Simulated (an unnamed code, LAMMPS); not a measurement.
# A ladder of settings on glassy 29TiO2-71Al2O3 (mol %) (137 atoms), part 4 of 4

One fixed geometry of glassy 29TiO2-71Al2O3 (mol %) (137 atoms) is solved on a ladder of settings. A setting counts as converged where the r.m.s. difference of forces stays under 1 % of the r.m.s. force.

unnamed code; Kohn-Sham DFT, PBE, PAW (set soft_2), plane waves.

The cell: 9 Ti, 44 Al and 84 O. The quench rate of 1000 K/ps is many orders above laboratory rates. The network of bonds at the start is that of the classical potential that made the cell. Only the Γ point is sampled in the main run, in a cell whose shortest periodic width is 11 Å.

So far. Step 10 (A run with a doubtful setting): The fault in the input: a U on a shell that isn't there (hamiltonian.hubbard = {"sites": [{"species": "Al", "l": "f", "u_eff": 30.0}]}). The fix is to take out hamiltonian.hubbard. Step 11 (Changed: scf.mixing.preconditioner = "local_kerker"): Forces differ from the reference by 0.018 meV/Å r.m.s., 0.0018 % of their size, well within a tolerance of 1 %.

## 13. The reference in detail

The comparisons rest on this run, so its electronic structure is set out here.

Neighbours are counted within 2.38 Å (O-Al), 2.64 Å (O-Ti).

Length of the force by element and coordination:

```
element  coordination  atoms  mean length of the force (eV/Å)  spread  least  most
     Al           all     44                             1.85   0.796  0.384  4.22
     Al             4     24                             1.90   0.695  0.810  3.60
     Al             5     20                             1.79   0.899  0.384  4.22
      O           all     84                             1.44   0.669  0.124  3.41
      O             2     13                             1.91   0.840  0.552  3.41
      O             3     66                             1.38   0.599  0.124  3.33
      O             4      5                            0.999   0.358  0.632  1.62
     Ti           all      9                             2.08   0.972  0.831  3.75
     Ti             4      1                             3.14       0   3.14  3.14
     Ti             5      4                             2.23    1.11  0.854  3.75
     Ti             6      4                             1.66   0.634  0.831  2.45
```

Intrinsic-atomic-orbital charges by element and coordination:

```
element  coordination  atoms  mean charge (e)  spread   least    most
     Al           all     44             1.33  0.0295    1.27    1.39
     Al             4     24             1.34  0.0291    1.27    1.39
     Al             5     20             1.31  0.0204    1.28    1.34
      O           all     84           -0.849  0.0712  -0.962  -0.651
      O             2     13           -0.810  0.0956  -0.962  -0.651
      O             3     66           -0.857   0.064  -0.941  -0.713
      O             4      5           -0.839  0.0486  -0.889  -0.749
     Ti           all      9             1.44  0.0394    1.35    1.50
     Ti             4      1             1.35       0    1.35    1.35
     Ti             5      4             1.45  0.0157    1.43    1.47
     Ti             6      4             1.45  0.0316    1.42    1.50
```

States in the cell by windows of 1 eV, zero at the Fermi level; the larger projections on atomic orbitals stand beside the total:

```
from (eV)  to (eV)  total   O p  Ti d  Al p   O s
      -18      -17   61.5   0.3   1.2   7.3  50.1
      -17      -16   22.1   0.1   0.4   2.2  18.3
      -16      -15    3.9   0.0   0.1   0.4   3.2
      -15       -8    0.0   0.0   0.0   0.0   0.0
       -8       -7   21.8  16.4   0.6   1.2   0.4
       -7       -6   46.6  35.1   1.4   3.8   1.1
       -6       -5   64.6  49.9   3.0   7.1   1.3
       -5       -4   82.7  67.3   4.5   6.9   1.2
       -4       -3   92.7  80.1   4.2   4.8   1.1
       -3       -2   94.5  86.4   2.7   2.7   0.8
       -2       -1   70.9  66.4   1.5   1.4   0.5
       -1        0   29.2  27.5   0.5   0.6   0.2
        0        1    1.0   0.9   0.0   0.0   0.0
        1        2    3.9   0.5   3.2   0.1   0.0
        2        3   26.2   3.8  20.6   0.6   0.3
        3        4   25.1   3.8  17.7   0.9   0.9
        4        5   22.8   3.9  12.9   2.0   1.9
```

With fixed occupations the program's Fermi level is the highest filled level; weight inside the gap is the broadening of levels at its edges.

Between -26 and -18 eV lie 80 more states.

The stored curve holds about 672 of the 744 electrons; the rest, give or take the few that broadening carries across the Fermi level, lie in deeper levels below its range.

The levels nearest the highest filled one (over half full), pooled over k-points and spins:

```
level less the highest filled one (eV)  occupation
                                -0.535           2
                                -0.460           2
                                -0.368           2
                                -0.266           2
                                -0.138           2
                                     0           2
                                  1.75           0
                                  1.97           0
                                  2.08           0
                                  2.30           0
                                  2.36           0
                                  2.40           0
```

Valence density in the bc plane at fractional x = 0.346, with atoms of Ti and Al and O within 0.2 Å of it. It is the smooth field of the valence electrons, not physical close to the nuclei.

Ten steps, logarithmic in the rise over the least value, from '0' (0.0 e/Å³) to '9' (8.4 e/Å³), each cell a mean:
```
12211233321122212456532246765311
35543222222333223578753345654212
58875311124676433477756775322113
68985311135898532234458998411013
46764222234787421011247997310002
23332334333444210000123554310001
11112355533565310001123455420001
11112345435898522322123455420001
11122223224787546764322343210001
12333211112454358986321121100000
13566421112322247875322211000000
25898531123332123443233321000000
14787532223322122211245542100000
12344445432222233211246653210000
00112356532112344321134455521110
00112344321112344321112245532111
11234432111221223222111124554211
12356642112221112345421136887421
12356643212211112467642246897531
22233332111222222467642235665322
33211121112456532244432112332223
43211122213578752111111111211123
33211123322467742111111123332223
22111234321244432222211235654211
```
Columns run along b (11.4 Å), rows up along c (11.4 Å). Atoms in or near the plane, at fractional coordinates: Ti at (0.74, 0.84), Al at (0.97, 0.98), Al at (0.28, 0.14), Al at (0.23, 0.87), Al at (0.06, 0.69), O at (0.38, 0.84), O at (0.84, 0.23), O at (0.10, 0.50), O at (0.07, 0.86), O at (0.54, 0.59).

Electrostatic potential energy in the bc plane at fractional x = 0.346, with atoms of Ti and Al and O within 0.2 Å of it. With pseudopotentials it is smooth inside the atoms' cores, unlike the true potential.

Ten even steps from '_' (-31 eV) to '@' (11 eV), each cell a mean:
```
**++%%@@@@@@%%%%%%@@@@@@%%**++++++**##**##@@@@@@%%++::==**++**##
++**##%%%%##++++++##%%@@%%**++++++**..__::##########**##%%**++++
**..__::##++**##**++##**--==######%%--..--**--....==##%%@@%%####
**______**++++##**++**..____**@@@@@@@@%%##==______..++%%@@@@@@@@
%%++--++%%##++++++##%%==..--%%@@@@@@@@@@%%++..____::**%%@@@@@@@@
##**++**%%%%%%%%%%%%%%%%##%%@@@@@@@@@@@@@@%%**====**%%@@@@@@@@%%
==****++**%%%%**%%%%**==::--**%%@@@@@@@@@@%%%%##**##@@@@@@@@%%##
==**##++++%%%%%%%%%%==______==##@@@@@@@@%%######**##@@@@@@@@%%##
**++++++##@@@@@@@@%%==..__..==##**==++%%**++++++**%%@@@@@@@@@@%%
%%%%##%%%%@@@@@@@@@@##**==++####..____++++++++++**%%@@@@@@@@@@@@
@@@@**==**@@@@@@@@@@@@@@%%@@@@%%==..::####++++++##%%@@@@@@@@@@@@
@@%%..____**@@@@@@@@@@@@@@@@@@@@@@%%@@@@%%%%##%%%%@@@@@@@@@@@@@@
@@@@--..::##%%##%%@@@@@@@@@@%%%%%%@@@@@@@@%%**##%%@@@@@@@@@@@@@@
@@@@@@%%%%##====++%%@@@@%%##******%%@@@@@@%%++++######%%@@@@@@@@
@@@@@@@@%%**--::==##%%@@%%##++++**%%@@@@@@@@%%##++--==**%%@@@@@@
@@@@@@@@%%##++++**%%@@@@@@%%##**##%%@@@@@@@@@@##++--==**%%@@@@@@
%%@@@@@@%%%%%%%%%%%%@@@@@@@@%%%%%%@@@@@@@@@@@@%%##******%%@@@@%%
++**%%##==++%%%%%%%%@@@@@@@@@@%%%%%%%%%%@@@@@@@@%%++..__--%%##**
==++**##++**%%##****##%%@@@@@@%%####==::++@@@@%%%%==____::##**==
++++**%%@@%%##++++++++**%%@@@@%%%%##++--++%%##++++++====##%%**++
**##%%@@@@%%**++####++**##**##%%%%%%%%%%%%##++****++**%%@@@@%%**
%%%%@@@@@@@@##++++++++**::__::%%@@@@@@@@%%**==****++**%%@@@@%%%%
**%%@@@@@@@@@@%%####%%%%==..--##%%@@@@@@@@%%**++++**##%%%%##****
++**%%@@@@@@@@@@@@@@@@@@%%##******%%@@@@@@@@%%%%%%##**####++++**
```
Columns run along b (11.4 Å; values clipped at the 3rd and 97th percentile), rows up along c (11.4 Å). Atoms in or near the plane, at fractional coordinates: Ti at (0.74, 0.84), Al at (0.97, 0.98), Al at (0.28, 0.14), Al at (0.23, 0.87), Al at (0.06, 0.69), O at (0.38, 0.84), O at (0.84, 0.23), O at (0.10, 0.50), O at (0.07, 0.86), O at (0.54, 0.59).

Mean intrinsic-atomic-orbital charges: Al +1.33, O -0.85, Ti +1.44 e. The largest share in the top eV of filled states is O p (95 % of the projected weight), and in the lowest eV of empty states Ti d (81 % of the projected weight).

## 14. Structure statistics

Bonds and neighbours are counted at the geometry of the runs.

Density 3.32 g/cm³, 10.81 Å³ an atom.

Pair distribution functions g(r), in bins of 0.2 Å:

```
r (Å)  total   O-O  O-Al  O-Ti  Al-Al  Al-Ti  Ti-Ti
 1.60   0.56  0.00  1.38  0.28   0.00   0.00   0.00
 1.80   3.01  0.00  6.59  5.10   0.00   0.00   0.00
 2.00   0.83  0.00  1.25  4.20   0.00   0.00   0.00
 2.20   0.15  0.00  0.26  0.51   0.00   0.00   0.00
 2.40   0.30  0.61  0.17  0.00   0.00   0.00   0.00
 2.60   0.97  2.23  0.14  0.12   0.63   0.00   0.00
 2.80   1.55  3.21  0.37  0.09   1.23   1.67   0.00
 3.00   1.36  1.92  0.63  0.43   2.88   1.48   0.00
 3.20   1.07  0.94  0.84  0.08   2.46   3.04   0.00
 3.40   0.92  0.59  0.96  0.67   1.43   2.85   0.00
 3.60   0.84  0.50  1.06  1.42   0.60   1.39   1.10
 3.80   1.01  0.58  1.45  1.33   0.93   0.42   0.00
 4.00   1.01  0.64  1.46  1.52   0.46   0.46   0.90
 4.20   0.95  0.57  1.32  1.54   0.62   0.41   1.65
 4.40   1.05  0.71  1.39  1.33   0.85   0.91   0.00
 4.60   1.04  1.07  1.01  1.36   0.78   0.91   1.41
 4.80   0.99  1.29  0.75  1.16   0.76   0.96   1.27
 5.00   0.97  1.48  0.63  0.41   0.95   0.78   0.56
 5.20   1.04  1.43  0.74  0.43   1.01   1.54   2.19
 5.40   0.99  1.21  0.83  0.61   1.08   1.02   1.50
 5.60   0.97  1.09  0.80  0.94   1.17   1.32   0.00
```

Bonds by pair of elements; cutoffs follow the first minimum of g(r), held within bounds set by covalent radii, and pairs that aren't listed don't count as bonded:

```
pair A-B  cutoff (Å)  bonds  mean length (Å)  spread (Å)  shortest (Å)  B about A  A about B
    O-Al        2.38    196             1.82       0.132          1.62       2.33       4.46
    O-Ti        2.64     48             1.93       0.132          1.70      0.571       5.33
```

How many atoms have how many bonded neighbours:

```
element  mean   2   3   4   5  6
     Al  4.46   0   0  24  20  0
      O  2.90  13  66   5   0  0
     Ti  5.33   0   0   1   4  4
```

Bond angles, per cent of each kind in bins of 5°:

```
angle (°)  O-Al-O  Al-O-Al  O-Ti-O  Al-O-Ti
    65–70     0.3      0.0     0.9      0.0
    70–75     1.2      0.0     0.9      0.0
    75–80     4.1      0.7     6.6      0.0
    80–85     7.0      1.3    14.2      0.0
    85–90     8.4      5.9    14.2      3.5
    90–95     9.3      6.5    15.1      6.9
   95–100     9.6      7.8    10.4     16.1
  100–105    14.5      2.6     4.7      1.1
  105–110     9.3      7.2     4.7      4.6
  110–115     9.9     11.8     2.8     12.6
  115–120     6.1     12.4     4.7     10.3
  120–125     4.4     12.4     1.9      6.9
  125–130     3.5     11.8     0.0      1.1
  130–135     2.3      5.2     2.8     12.6
  135–140     1.2      3.9     0.0      4.6
  140–145     2.0      3.3     1.9      8.1
  145–150     0.9      1.3     0.0      5.8
  150–155     0.9      0.7     0.0      1.1
  155–160     1.5      2.6     0.0      3.5
  160–165     1.2      1.3     5.7      1.1
  165–170     1.7      1.3     3.8      0.0
  170–175     0.6      0.0     3.8      0.0
  175–180     0.3      0.0     0.9      0.0
```

Bond angles (no mean is given where the spread exceeds 20°):

```
  angle  count  mean (°)  spread (°)
 O-Al-O    344         -           -
Al-O-Al    153       117        18.7
 O-Ti-O    106         -           -
Al-O-Ti     87       120        19.9
Ti-O-Ti      1       139           0
```

Oxygen atoms by the number of network formers (Si, P, Ge, B, Al, As, Ga) bound to them:

```
network formers bound to O  O atoms  per cent
                         0        0         0
                         1       10      11.9
                         2       39      46.4
                         3       32      38.1
                         4        3       3.6
```

Network units: each former by its oxygen neighbours and how many of them bridge to another former:

```
former  O neighbours  bridging O  atoms
    Al             4           2      1
    Al             4           3      6
    Al             4           4     17
    Al             5           4      2
    Al             5           5     18
```

Bond length by coordination (bonds to H left out):

```
element  coordination  atoms  mean bond length (Å)
     Al             4     24                  1.76
     Al             5     20                  1.88
      O             2     13                  1.74
      O             3     66                  1.84
      O             4      5                  1.96
     Ti             4      1                  1.77
     Ti             5      4                  1.90
     Ti             6      4                  1.98
```

Rings of the network by King's shortest-path rule, up to 12 atoms, one path for each pair of neighbours; H, halogens, alkali and alkaline-earth atoms are left out, and the last column divides by all other atoms, bonded or not:

```
ring size (atoms)  rings  per network atom
                4     31             0.226
                6     76             0.555
                8    130             0.949
               10     34             0.248
               12      8             0.058
```

First main peaks of g(r), for some of the pairs, lie near 2.7 Å (O-O), 1.8 Å (O-Al), 1.9 Å (O-Ti) and 3.1 Å (Al-Al). With the cutoffs above, 55 % of Al atoms have 4, 79 % of O atoms have 3 and 44 % of Ti atoms have 5 and as many 6 bonded neighbours. Counting bonds to Al alone, not to Ti, 46 % of the oxygens join two of these atoms and 12 % one; 38 % join three; 4 % join four. The commonest Al unit has 5 oxygens, 5 of them shared with other formers (18 of 44 atoms). Rings of 8 atoms are the most common (47 % of those counted); sizes run from 4 to 12, where the search stops.

A closer look about O136, which has 2 bonded neighbours where the commonest count for O is 3: 13 atoms, nearest first, numbered in the order of the input, with positions taken from that point.

```
atom      x      y      z  distance (Å)  bonds  intrinsic-atomic-orbital charge (e)     Fx     Fy  Fz (eV/Å)
O136   0.00   0.00   0.00          0.00      2                                -0.78   1.35   0.64      -1.09
Al39  -0.91  -0.79   1.21          1.70      4                                 1.32  -2.16  -1.05      -0.25
 Ti4   0.40   0.08  -1.87          1.91      6                                 1.46  -1.50  -0.72       1.79
 O63  -2.61  -0.43   0.55          2.70      2                                -0.94   1.96   0.56       0.14
 O97   1.07  -1.77  -1.78          2.73      3                                -0.83   1.03  -0.01      -1.25
 O66  -0.32   1.71  -2.11          2.74      2                                -0.76   0.02   1.04      -0.47
O129  -1.63  -0.64  -2.13          2.76      3                                -0.88   1.09  -1.14       0.29
O133  -0.75  -2.66  -0.35          2.78      3                                -0.91   0.88  -0.15       1.54
O107  -1.05   0.38   2.58          2.81      4                                -0.85   0.50   0.44       0.56
Al35  -1.47   2.03   1.79          3.08      4                                 1.35  -1.25  -1.34       2.47
O125   2.26   0.36  -2.08          3.09      3                                -0.82  -0.09   0.03       0.08
O134  -0.54   2.96   0.76          3.10      3                                -0.91   0.21   0.51      -2.51
Al14  -0.88   2.86  -0.97          3.15      4                                 1.34  -0.77   0.96       0.42
```

The column of bonds counts only the pairs O-Al within 2.38 Å, O-Ti within 2.64 Å; other neighbours, such as metal atoms beside each other in a compound, aren't counted, and periodic images can show an atom twice.

## 15. Results

```
free energy per atom                             : -685.9955 eV/atom
pressure                                         : 11.18 GPa
r.m.s. force component                           : 1.031 eV/Å
gap (highest filled to lowest empty level) : 1.751 eV
wall time of the 8 DFT runs                      : 8.2 min
```

Tightening the reference moves its forces by 0.091 % with a cutoff of 600 eV and 0.40 % with the k-mesh 2×2×2, within the tolerance. Of the other numerical variants, scf.mixing.preconditioner = "local_kerker" (0.0018 %) stays within 1 % of the reference. Among the changes of functional, dispersion, potentials or spin set against this reference that can be judged, r2SCAN+rVV10 (500 eV) moves the forces most, by 74 meV/Å r.m.s. (7.2 %). Left aside here: spin polarised (0.021 meV/Å).

Between filled and empty levels lie 1.75 eV (at Γ alone); a semilocal functional tends to put such gaps too low. In a disordered cell it changes from sample to sample, and tail or defect levels can set it. With the cutoffs above, 55 % of Al atoms have 4, 79 % of O atoms have 3 and 44 % of Ti atoms have 5 and as many 6 bonded neighbours.

Caveats: The force components of 1.0 eV/Å r.m.s. reflect the temperature of the frame as well as the gap between the generating potential and DFT. The classical run held zero pressure, yet DFT finds 11 GPa in this frame, which points to a density or bond lengths far off those of this functional.

Wall times in the study that this comes from, which may hold more runs than are used here (Ti9Al44O84, 137 atoms), on shared hosts:

| program | run | level | k-mesh | cutoff | hardware | runs | wall time |
| --- | --- | --- | --- | --- | --- | --- | --- |
| unnamed code | SCF and DOS | PBE | 1×1×1 | 420 eV | 8 threads of Intel Xeon Platinum 8488C (Sapphire Rapids) | 2 | 14 to 16 s each |
| unnamed code | SCF and DOS | PBE, spin-polarised | 1×1×1 | 420 eV | 8 threads of Intel Xeon Platinum 8488C (Sapphire Rapids) | 1 | 84 s |
| unnamed code | SCF and DOS | PBE | 1×1×1 | 1380 eV | 8 threads of Intel Xeon Platinum 8488C (Sapphire Rapids) | 1 | 89 s |
| unnamed code | SCF and DOS | PBE | 2×2×2 | 420 eV | 8 threads of Intel Xeon Platinum 8488C (Sapphire Rapids) | 1 | 2.5 min |
| unnamed code | SCF and DOS | PBE | 1×1×1 | 600 eV | 8 threads of Intel Xeon Platinum 8488C (Sapphire Rapids) | 1 | 25 s |
| unnamed code | SCF and DOS | BLYP | 1×1×1 | 420 eV | 8 threads of Intel Xeon Platinum 8488C (Sapphire Rapids) | 1 | 17 s |
| unnamed code | SCF and DOS | r2SCAN+rVV10 | 1×1×1 | 500 eV | 8 threads of Intel Xeon Platinum 8488C (Sapphire Rapids) | 1 | 97 s |

[Logs are printed without paths, hosts, clocks, repeated set-up lines and the standing remarks that a program may print on its own settings, such as how far it seeks lower states.]

[Hosts, paths, dates, database ids (printed as entryN), source tags and the programs' standing remarks are cut or masked in the printed files.]
